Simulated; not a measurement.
## λ, α²F and ρ(T) of Pd(111) film of 3 layers

Wanted: the electron–phonon coupling λ, α²F(ω) and the phonon-limited resistivity of Pd(111) film of 3 layers, on meshes from cheap to dear.

Method: DFT LDA, scalar-relativistic, plane waves, PAW.

### 1. Set-up

The cell holds 3 atoms: 3 Pd. Cell: a = 2.751 Å, b = 2.751 Å, c = 15.492 Å, α = 90.0°, β = 90.0°, γ = 120.0°. It derives from Pd. Vacuum lies along c.

### 2. Relaxing cell and atoms

The structure is brought to rest under this functional.

Contents of input.yaml:

```yaml
crystal:
  lattice:
    - [2.75065, 0.0, 0.0]
    - [-1.37532, 2.38213, 0.0]
    - [0.0, 0.0, 15.49179]
  atoms:
    - { symbol: Pd, position: [0.0, 0.0, 0.35502687] }
    - { symbol: Pd, position: [0.33333333, 0.66666667, 0.5] }
    - { symbol: Pd, position: [0.66666667, 0.33333333, 0.64497313] }
  periodic: [true, true, false]
kpoints:
  mp_grid: { grid: [12, 12, 1] }
hamiltonian:
  xc: lda
scf:
  occupations: { method: gaussian, width: 0.1 }
output:
  forces: true
  stress: true
  eigenvalues: true
  write_density: true
  write_potential: true
  elf: true
  volumetric_format: npy
relax:
  adjacent_minimum: "off"
  f_tol: 0.005
  max_steps: 80
  cell: { stress_2d_tol: 0.02 }
```

Started as:

```bash
$ dft run input.yaml --threads 4 --pin off --max-ram 16384MiB --backend cpu --events-out ev --progress --plain --runs-dir out
```

Numbers of over 12 decimals in the logs are rounded to 6 here.

Log:

```text
Warning: crystal.periodic: the lattice vector that does not repeat stood 0.000° off the slab's normal, 15.492 Å along it as the deck builds it. The run solves the slab on a vector along the normal, 32.784 Å long, with every atom where it was (on the deck's vector they left 11.00 Å outside them, and the widest stretch free of ions among them is 2.25 Å). A fractional position that the run reports is one of the run's ce [...]
crystal.periodic: the lattice vector that does not repeat stood 0.000° off the slab's normal, 15.492 Å along it as the deck builds it. The run solves the slab on a vector along the normal, 32.784 Å long, with every atom where it was (on the deck's vector they left 11.00 Å outside them, and the widest stretch free of ions among them is 2.25 Å). A fractional position that the run reports is one of the run's cell, which [...]
Engine: dft, aarch64-unknown-linux-gnu
Pseudopotentials: kind: paw
Pseudopotential: Pd, paw, valence charge 18, recommended cutoff 420 eV (normal), Pd.paw
Functional definition: SPW92
  exchange = slater_x
  correlation = pw_c
Crystal: 3 atoms, lattice volume = 214.811 Å³
Basis set: ecut = 420 eV, 4207 PW (Γ)
Bands: 33, of which v1, the nominal top of the filled ones, is band 27 counted from 1 (26 counted from 0)
Symmetry: 12 space group operations
Space group: P-3m1 (ITA 164), of the structure as read, at distance tolerance 6.0e-5 Å
k-points: 19 of 144
Non-local potential: Pd, projectors of the file, l = 0: 2, l = 1: 2, l = 2: 2, l = 3: 1
PAW form: soft (Blöchl's): semilocal exchange-correlation on the pseudo side does not see the compensation charge
PAW frozen core: Pd, regenerated for the run's functional, and the local potential with it (the file was generated under x = pbe(κ = 0.804, μ = 0.219515), c = pbe(β = 0.066725))
PAW one-centre angular grid: Pd, 590 points (default); XC on 64 Gauss nodes
Initial density: superposition of atomic densities (neutral atoms: chi_scale 0, normalization atom), corrected by the library's trained network
Initial wavefunctions: pseudopotential atomic-orbital guess
Functional: x = slater, c = lda
SCF iter   1: F=—  HF=-20532.193672 eV  |F-HF|=—  |Δ(HF+E_count)|=         —  Δρ=1.14e-2  dr2=7.12e-1  ethr=1.77e-3  ⟨swp⟩=17.1  Hψ=5258  notcnv=0
preconditioner: auto → LDOS  [metal: Δε(μ)=0.012 eV  Ē_g=7.063 eV  σ=0.100 eV  W_gap=0.07  n_scr=22 (ndim 8)  ℏωp=13.9 eV  f_vac=0.748  D(μ)=6.98/eV (n_scr^D=24)  β→1.0]
SCF iter   2: F=—  HF=-20532.231441 eV  |F-HF|=—  |Δ(HF+E_count)|=   3.78e-2  Δρ=1.38e-2  dr2=5.03e-1  ethr=1.32e-3  ⟨swp⟩=4.3  Hψ=1500  notcnv=0  defer=15
SCF iter   3: F=—  HF=-20532.146692 eV  |F-HF|=—  |Δ(HF+E_count)|=   8.47e-2  Δρ=5.64e-3  dr2=1.00e-1  ethr=9.32e-4  ⟨swp⟩=3.1  Hψ=1047  notcnv=0  defer=15
SCF iter   4: F=—  HF=-20532.138165 eV  |F-HF|=—  |Δ(HF+E_count)|=   8.53e-3  Δρ=3.27e-3  dr2=3.25e-2  ethr=1.86e-4  ⟨swp⟩=2.8  Hψ=1191  notcnv=0  defer=15
SCF iter   5: F=—  HF=-20532.135222 eV  |F-HF|=—  |Δ(HF+E_count)|=   2.94e-3  Δρ=1.40e-3  dr2=5.39e-3  ethr=6.02e-5  ⟨swp⟩=3.0  Hψ=1116  notcnv=0  defer=15
SCF iter   6: F=—  HF=-20532.135044 eV  |F-HF|=—  |Δ(HF+E_count)|=   1.77e-4  Δρ=4.50e-4  dr2=5.29e-4  ethr=9.99e-6  ⟨swp⟩=3.7  Hψ=1276  notcnv=0  defer=15
SCF iter   7: F=—  HF=-20532.134956 eV  |F-HF|=—  |Δ(HF+E_count)|=   8.77e-5  Δρ=1.19e-4  dr2=1.57e-5  ethr=9.79e-7  ⟨swp⟩=3.5  Hψ=1348  notcnv=0  defer=15
SCF iter   8: F=—  HF=-20532.134945 eV  |F-HF|=—  |Δ(HF+E_count)|=   1.16e-5  Δρ=2.96e-5  dr2=1.55e-6  ethr=2.91e-8  ⟨swp⟩=3.3  Hψ=1483  notcnv=0  defer=15
SCF iter   9: F=—  HF=-20532.134946 eV  |F-HF|=—  |Δ(HF+E_count)|=   1.25e-6  Δρ=1.43e-5  dr2=2.75e-7  ethr=2.88e-9  ⟨swp⟩=3.4  Hψ=1264  notcnv=0  defer=15
SCF iter  10: F=-20532.134946 eV  HF=-20532.134946 eV  |F-HF|=1.64e-10  |Δ(HF+E_count)|=   2.55e-8  Δρ=2.64e-6  dr2=1.13e-8  ethr=1.85e-10  ⟨swp⟩=27.1  Hψ=7567  notcnv=0
SCF 1 converged in 10 iterations: F = -20532.134946 eV  dr2 = 1.13e-8
  greatest PAW one-centre occupation: 0.998 electrons in one spin orbital (limit 2), on the Pd atom at site 2 (counted from 0), in its partial waves of l = 0
relax step   1: F+E_penalty+E_count = -20532.13494608 eV  Δ(F+E_penalty+E_count) = +0.000e0 eV  max|allowed force component| = 3.327e-1 eV/Å  Δτ_max = 0.0000 Å  P = -11.363 N/m  Ω = 214.811 Å³  fix = [c, alpha, beta]  reactions: c +0.000 N/m  (10 SCF iters, dr2 threshold 1.00e-7 eV, accepted)
Crystal: 3 atoms, lattice volume = 195.553 Å³
Basis set: ecut = 420 eV, 3919 PW (Γ)
Initial density: handed on by an earlier stage of this run
Initial wavefunctions: those handed on with the density
iter 1 solved again at ethr=3.85e-4 eV; its pass at ethr=3.10e-3 eV (dr2=2.08e-1 eV) is discarded
SCF iter   1: F=—  HF=-20532.292063 eV  |F-HF|=—  |Δ(HF+E_count)|=         —  Δρ=8.24e-3  dr2=2.08e-1  ethr=3.85e-4  ⟨swp⟩=2.3  Hψ=4754  notcnv=0
preconditioner: auto → LDOS  [metal: Δε(μ)=0.021 eV  Ē_g=7.864 eV  σ=0.100 eV  W_gap=0.12  n_scr=22 (ndim 8)  ℏωp=14.5 eV  f_vac=0.749  D(μ)=6.08/eV (n_scr^D=24)  β→1.0]
SCF iter   2: F=—  HF=-20532.331422 eV  |F-HF|=—  |Δ(HF+E_count)|=   3.94e-2  Δρ=9.33e-3  dr2=4.41e-1  ethr=3.85e-4  ⟨swp⟩=4.7  Hψ=1804  notcnv=0  defer=5
SCF iter   3: F=—  HF=-20532.260314 eV  |F-HF|=—  |Δ(HF+E_count)|=   7.11e-2  Δρ=2.64e-3  dr2=1.96e-2  ethr=3.85e-4  ⟨swp⟩=2.9  Hψ=1196  notcnv=0  defer=5
SCF iter   4: F=—  HF=-20532.257853 eV  |F-HF|=—  |Δ(HF+E_count)|=   2.46e-3  Δρ=6.79e-4  dr2=1.04e-3  ethr=3.63e-5  ⟨swp⟩=3.3  Hψ=1442  notcnv=0  defer=6
SCF iter   5: F=—  HF=-20532.257776 eV  |F-HF|=—  |Δ(HF+E_count)|=   7.68e-5  Δρ=3.05e-4  dr2=5.29e-4  ethr=1.93e-6  ⟨swp⟩=3.5  Hψ=1404  notcnv=0  defer=6
SCF iter   6: F=—  HF=-20532.257779 eV  |F-HF|=—  |Δ(HF+E_count)|=   3.37e-6  Δρ=2.70e-4  dr2=2.17e-4  ethr=9.81e-7  ⟨swp⟩=3.3  Hψ=1185  notcnv=0  defer=6
SCF iter   7: F=—  HF=-20532.257738 eV  |F-HF|=—  |Δ(HF+E_count)|=   4.14e-5  Δρ=1.29e-4  dr2=9.04e-5  ethr=4.02e-7  ⟨swp⟩=2.8  Hψ=989  notcnv=0  defer=6
SCF iter   8: F=—  HF=-20532.257741 eV  |F-HF|=—  |Δ(HF+E_count)|=   2.76e-6  Δρ=5.86e-5  dr2=1.30e-5  ethr=1.67e-7  ⟨swp⟩=2.6  Hψ=965  notcnv=0  defer=6
SCF iter   9: F=—  HF=-20532.257739 eV  |F-HF|=—  |Δ(HF+E_count)|=   1.12e-6  Δρ=1.65e-5  dr2=5.57e-7  ethr=2.42e-8  ⟨swp⟩=3.4  Hψ=1226  notcnv=0  defer=6
SCF iter  10: F=-20532.257739 eV  HF=-20532.257739 eV  |F-HF|=1.71e-8  |Δ(HF+E_count)|=   7.98e-8  Δρ=3.94e-6  dr2=2.47e-8  ethr=5.56e-10  ⟨swp⟩=25.6  Hψ=8026  notcnv=0
SCF 2 converged in 10 iterations: F = -20532.257739 eV  dr2 = 2.47e-8
[...]
SCF iter   5: F=—  HF=-20532.319602 eV  |F-HF|=—  |Δ(HF+E_count)|=   6.46e-5  Δρ=8.00e-5  dr2=1.31e-5  ethr=3.51e-7  ⟨swp⟩=3.3  Hψ=1427  notcnv=0  defer=2
SCF iter   6: F=—  HF=-20532.319603 eV  |F-HF|=—  |Δ(HF+E_count)|=   7.32e-7  Δρ=5.43e-5  dr2=4.66e-6  ethr=2.43e-8  ⟨swp⟩=3.5  Hψ=1400  notcnv=0  defer=2
SCF iter   7: F=—  HF=-20532.319602 eV  |F-HF|=—  |Δ(HF+E_count)|=   1.21e-6  Δρ=1.11e-5  dr2=3.92e-7  ethr=8.62e-9  ⟨swp⟩=3.5  Hψ=1339  notcnv=0  defer=2
SCF iter   8: F=-20532.319602 eV  HF=-20532.319602 eV  |F-HF|=2.05e-7  |Δ(HF+E_count)|=   8.55e-8  Δρ=7.05e-6  dr2=2.39e-7  ethr=5.56e-10  ⟨swp⟩=22.2  Hψ=7352  notcnv=0
SCF 3 converged in 8 iterations: F = -20532.319602 eV  dr2 = 2.39e-7
relax step   3: F+E_penalty+E_count = -20532.31960182 eV  Δ(F+E_penalty+E_count) = -6.186e-2 eV  max|allowed force component| = 4.261e-2 eV/Å  Δτ_max = 0.0610 Å  P = -1.373 N/m  Ω = 200.479 Å³  energy of the carried Pulay correction = +5.640e-4 eV  fix = [c, alpha, beta]  reactions: c -0.000 N/m  (8 SCF iters, dr2 threshold 3.00e-7 eV, accepted)
[...]
relax step   4: F+E_penalty+E_count = -20532.32301275 eV  Δ(F+E_penalty+E_count) = -3.411e-3 eV  max|allowed force component| = 1.702e-2 eV/Å  Δτ_max = 0.0137 Å  P = -0.192 N/m  Ω = 198.801 Å³  energy of the carried Pulay correction = +6.327e-4 eV  fix = [c, alpha, beta]  reactions: c -0.000 N/m  (7 SCF iters, dr2 threshold 3.00e-7 eV, accepted)
[...]
relax step   5: F+E_penalty+E_count = -20532.32317388 eV  Δ(F+E_penalty+E_count) = -1.611e-4 eV  max|allowed force component| = 9.286e-4 eV/Å  Δτ_max = 0.0047 Å  P = -0.003 N/m  Ω = 198.461 Å³  energy of the carried Pulay correction = +6.466e-4 eV  fix = [c, alpha, beta]  reactions: c -0.000 N/m  (8 SCF iters, dr2 threshold 4.40e-8 eV, accepted)
Initial wavefunctions: pseudopotential atomic-orbital guess (no wavefunctions were taken with the density)
iter 1 solved again at ethr=8.89e-7 eV; its pass at ethr=3.10e-3 eV (dr2=4.80e-4 eV) is discarded
SCF iter   1: F=—  HF=-20532.322301 eV  |F-HF|=—  |Δ(HF+E_count)|=         —  Δρ=6.02e-5  dr2=1.09e-6  ethr=8.89e-7  ⟨swp⟩=5.5  Hψ=8134  notcnv=0
eigensolver tolerance schedule: the retry pair's looser diagonalisation over-reported the residual by 438.09 of it (diagonalisation noise at 0.14 of the residual, at the tolerance the schedule requests for it); recorded, not acted on — ethr = c·dr2/N_el stays at c = 1.0e-1
preconditioner: auto → LDOS  [metal: Δε(μ)=0.046 eV  Ē_g=7.804 eV  σ=0.100 eV  W_gap=0.25  n_scr=22 (ndim 8)  ℏωp=14.4 eV  f_vac=0.745  D(μ)=6.62/eV (n_scr^D=24)  β→1.0]
SCF iter   2: F=—  HF=-20532.322283 eV  |F-HF|=—  |Δ(HF+E_count)|=   1.76e-5  Δρ=2.73e-5  dr2=8.06e-7  ethr=2.02e-9  ⟨swp⟩=4.8  Hψ=1985  notcnv=0
SCF iter   3: F=—  HF=-20532.322283 eV  |F-HF|=—  |Δ(HF+E_count)|=   1.98e-7  Δρ=1.32e-5  dr2=2.69e-7  ethr=1.49e-9  ⟨swp⟩=2.9  Hψ=1383  notcnv=0
SCF iter   4: F=—  HF=-20532.322283 eV  |F-HF|=—  |Δ(HF+E_count)|=   6.96e-8  Δρ=3.98e-6  dr2=2.03e-8  ethr=4.98e-10  ⟨swp⟩=3.3  Hψ=1380  notcnv=0
SCF iter   5: F=—  HF=-20532.322283 eV  |F-HF|=—  |Δ(HF+E_count)|=   4.69e-9  Δρ=8.61e-7  dr2=1.36e-9  ethr=3.76e-11  ⟨swp⟩=3.2  Hψ=1307  notcnv=0
SCF iter   6: F=—  HF=-20532.322283 eV  |F-HF|=—  |Δ(HF+E_count)|=  2.73e-10  Δρ=2.95e-7  dr2=8.98e-10  ethr=2.53e-12  ⟨swp⟩=3.5  Hψ=1407  notcnv=0
SCF iter   7: F=—  HF=-20532.322283 eV  |F-HF|=—  |Δ(HF+E_count)|=  2.04e-10  Δρ=1.87e-7  dr2=2.24e-10  ethr=1.66e-12  ⟨swp⟩=1.6  Hψ=745  notcnv=0
SCF iter   8: F=—  HF=-20532.322283 eV  |F-HF|=—  |Δ(HF+E_count)|=  1.56e-10  Δρ=1.09e-7  dr2=3.69e-11  ethr=1.00e-12  ⟨swp⟩=2.1  Hψ=786  notcnv=0
SCF iter   9: F=-20532.322283 eV  HF=-20532.322283 eV  |F-HF|=2.04e-10  |Δ(HF+E_count)|=  2.15e-10  Δρ=2.11e-8  dr2=8.47e-13  ethr=1.00e-12  ⟨swp⟩=14.2  Hψ=5097  notcnv=0
SCF 6 converged in 9 iterations: F = -20532.322283 eV  dr2 = 8.47e-13
relax step   6: F+E_penalty+E_count = -20532.32228311 eV  Δ(F+E_penalty+E_count) = +8.908e-4 eV  max|allowed force component| = 9.249e-4 eV/Å  Δτ_max = 0.0000 Å  P = +0.017 N/m  Ω = 198.461 Å³  fix = [c, alpha, beta]  reactions: c +0.000 N/m  stress off target by 1.68e-2 N/m on what of the cell is left free  SCF on the basis re-selected at this cell (its energy is not comparable with the rows above)  (9 SCF iters)
basis re-selected at this cell: Δ(F+E_penalty+E_count) = +8.908e-4 eV, ΔP = +0.020 N/m vs the last step (what re-selecting the basis moved, of the pressure what is left beyond the Pulay correction that the steps carried, after the strain that the cell walked since its last selection, with what the two solves' SCF thresholds leave and, on support functions, any second-order correction that the steps lacked; it is no measure of the basis error at this ecutwfc). The dense FFT grid was sized anew with the basis: this SCF ran on 18×18×225 points, the steps before it on 20×20×225, so part of this shift can come from that change (see relax.cell in the input reference). [rest of the remark cut]
WARN: The output density's exchange-correlation potential varies sharply where the density is thin. Do not read a vacuum level from v_tot or v_xc, or from such a field of the output density. On a cell that repeats whose density bears no net charge and no dipole along the vacuum's axis use v_es (v_loc + v_h of the components); under efield.dipole_correction with no amplitude use v_es + v_field, which holds any externa [...]
SCF converged after 9 iterations
Free energy (F): -20532.322283 eV
Harris-Foulkes:  -20532.322283 eV  (|F-HF|=2.04e-10)
Internal energy: -20532.289186 eV  (E = F + TS)
E sigma→0 (E₀):  -20532.305734 eV
Entropy (-TS):   -0.033097 eV (-11.032 meV/atom)
Fermi energy:    -5.775172 eV
--- Per-component energies (eV) ---
  E_band       = -1786.467460
  E_kinetic    = 1543.454462
  E_local      = -267060.316172  (includes V_loc(G=0)·N_el)
  E_nonlocal   = 669.280591
  E_hartree    = 132345.827519
  E_xc         = -502.808444
  E_vxc        = -633.692271  (∫ρ·V_xc dr)
  E_paw        = -10869.055510  (= ΣΔE_a)
  E_vpaw       = -996.849816  (= ΣTr[D̂ρ^β])
  E_aug_tail   = 0.000566  (compensation charges beyond the density's cutoff)
  E_ewald      = 123339.285602
  E_core_change = 2.042201  (= ΣΔE_core)
  E_smearing   = -0.033097  (= −TS)
  E_closure    = -0.000000  (closes the sum)
  Σ components = -20532.322283   (vs F -20532.322283, Δ=0.00e0)
--- Forces (eV/Å), atoms counted from 1 ---
  atom   1  Pd     0.00000000    -0.00000000    -0.00092495
  atom   2  Pd     0.00000000     0.00000000     0.00000000
  atom   3  Pd    -0.00000000     0.00000000     0.00092495
  max |Σ_I F_I| component: 4.63e-18 eV/Å
--- 2D stress c σ (N/m, compression-positive) ---
        0.016824      -0.000000      -0.000000
       -0.000000       0.016824      -0.000000
       -0.000000      -0.000000       0.000000
  P = ½ c Tr σ = 0.0168 N/m
--- Band table (eV; the first three rows and the last of 19) ---
  k-point 0: bands = [... 23 lower, -6.8636, -6.8636, -6.2640, -6.2640, -5.9823, -5.8258, -5.8258, -4.6478, ... 2 higher]
  k-point 1: bands = [... 23 lower, -7.0120, -6.9413, -6.7784, -6.3894, -6.2817, -5.8254, -5.2725, -3.7799, ... 2 higher]
  k-point 2: bands = [... 23 lower, -7.5411, -7.3258, -7.0709, -6.4210, -6.3478, -5.8283, -4.3881, -2.3881, ... 2 higher]
  k-point 18: bands = [... 23 lower, -7.3271, -6.1707, -6.1707, -6.0550, 1.4724, 1.4724, 1.7117, 2.3635, ... 2 higher]
--- Relaxed structure (5 steps of the walk, 5 accepted, 1 SCFs on fresh bases) ---
  F+E_penalty+E_count = -20532.32228311 eV   max|allowed force component| = 9.249e-4 eV/Å   (the final SCF, on the basis selected at the relaxed cell)
  cell:  # Å, volume = 198.4609 Å³
    - [2.643894, -2.7747148595693862e-6, 0]
    - [-1.321945, 2.289681, 0]
    - [0, 0, 32.783573]
  atoms:
    - { symbol: Pd, position: [0, 0, 0.166854] }
    - { symbol: Pd, position: [0.333333, 0.666667, 0.236274] }
    - { symbol: Pd, position: [0.666667, 0.333333, 0.305694] }
```

Run time: 15 s. Hardware: 4 threads of Arm Neoverse V1, shared host; peak memory 0.54 GiB.

The steps of the relaxation:

```csv
step,energy less that of the first step (eV),largest force component (eV/Å),volume (Å³)
1,0.0000,0.3327,214.81
2,-0.1228,0.6465,195.55
3,-0.1847,0.0426,200.48
4,-0.1881,0.0170,198.80
5,-0.1882,0.0009,198.46
6*,-0.1873,0.0009,198.46
```

Relaxation steps marked * repeat the geometry before them on a plane-wave basis chosen anew for their cell, so energy and pressure can jump there.

Forces are held to the 12 operations that the run works with; a distortion that breaks them can't arise in this run.

```csv
cell as run,before,after,change
a (Å),2.751,2.644,-3.9 %
b (Å),2.751,2.644,-3.9 %
```

The atoms that moved most (Å, along periodic axes as changes of fractional coordinates times the final cell, across vacuum about the mean position):

```csv
atom,dx,dy,dz,length
Pd3,0.000,0.000,0.030,0.030
Pd1,0.000,0.000,-0.030,0.030
```

The relaxed structure:

```cif
data_structure
_symmetry_space_group_name_H-M 'P 1'
_symmetry_Int_Tables_number 1
_cell_length_a 2.6439
_cell_length_b 2.6439
_cell_length_c 32.7836
_cell_angle_alpha 90.000
_cell_angle_beta 90.000
_cell_angle_gamma 120.000
_cell_volume 198.46
loop_
_atom_site_label
_atom_site_type_symbol
_atom_site_fract_x
_atom_site_fract_y
_atom_site_fract_z
_atom_site_occupancy
Pd1 Pd 0.00000 0.00000 0.16685 1
Pd2 Pd 0.33333 0.66667 0.23627 1
Pd3 Pd 0.66667 0.33333 0.30569 1
```

This step gave:

```
metallic on mesh  : yes
gap on the k-mesh : 0 eV
```

Electrostatic potential energy in the ca plane at fractional y = 0.000, with atoms of Pd within 0.2 Å of it. With pseudopotentials it is smooth inside the atoms' cores, unlike the true potential.

Ten even steps from '0' (-45 eV) to '9' (0 eV), each cell a mean:
```
99999999999972000489888999988999999999999999
99999999999984102688877899877899999999999999
99999999999998656888645888645799999999999999
99999999999999888997423788523689999999999999
99999999999998778898534788634789999999999999
99999999999986324788767898766899999999999999
99999999999973000589888999888999999999999999
99999999999961000389989999999999999999999999
```
Columns run along c (16.0 Å, from fractional 0.00 to 0.49 of the cell; values clipped at the 3rd and 97th percentile), rows up along a (2.6 Å). Atoms in or near the plane, at fractional coordinates: Pd at (0.17, 0.00).

ELF in the ca plane at fractional y = 0.000, with atoms of Pd within 0.2 Å of it. It is the smooth field of the valence electrons, not physical close to the nuclei.

Values, 5 rows by 16 columns, each cell a mean:
```
0.00 0.00 0.01 0.06 0.27 0.48 0.33 0.21 0.18 0.18 0.22 0.14 0.03 0.00 0.00 0.00
0.00 0.00 0.01 0.06 0.19 0.34 0.22 0.30 0.25 0.25 0.31 0.14 0.03 0.00 0.00 0.00
0.00 0.00 0.01 0.05 0.17 0.23 0.19 0.37 0.28 0.29 0.37 0.15 0.03 0.00 0.00 0.00
0.00 0.00 0.01 0.06 0.22 0.44 0.26 0.25 0.22 0.22 0.26 0.14 0.03 0.00 0.00 0.00
0.00 0.00 0.01 0.06 0.29 0.42 0.35 0.21 0.18 0.18 0.23 0.14 0.03 0.00 0.00 0.00
```
Columns run along c (16.0 Å, from fractional 0.00 to 0.49 of the cell), rows up along a (2.6 Å). Atoms in or near the plane, at fractional coordinates: Pd at (0.17, 0.00).

Valence density in the ca plane at fractional y = 0.000, with atoms of Pd within 0.2 Å of it. It is the smooth field of the valence electrons, not physical close to the nuclei.

Ten steps, logarithmic in the rise over the least value, from '0' (0 e/Å³) to '9' (13 e/Å³), each cell a mean:
```
00000000000137998532222111222110000000000000
00000000000125786422333222233210000000000000
00000000000013454223454322354320000000000000
00000000000012222223565323465421000000000000
00000000000012333223455322455320000000000000
00000000000024665322343222343210000000000000
00000000000136898522222211222210000000000000
00000000000137999632222111222110000000000000
```
Columns run along c (16.0 Å, from fractional 0.00 to 0.49 of the cell), rows up along a (2.6 Å). Atoms in or near the plane, at fractional coordinates: Pd at (0.17, 0.00).

The relaxation ends with a largest force component of 9.3e-4 eV/Å.

(Continued in part 2 of 4.)

[Logs are printed without paths, hosts, clocks, repeated set-up lines and the standing remarks that a program may print on its own settings, such as how far it seeks lower states.]

[Hosts, paths, dates, database ids (printed as entryN), source tags and the programs' standing remarks are cut or masked in the printed files.]
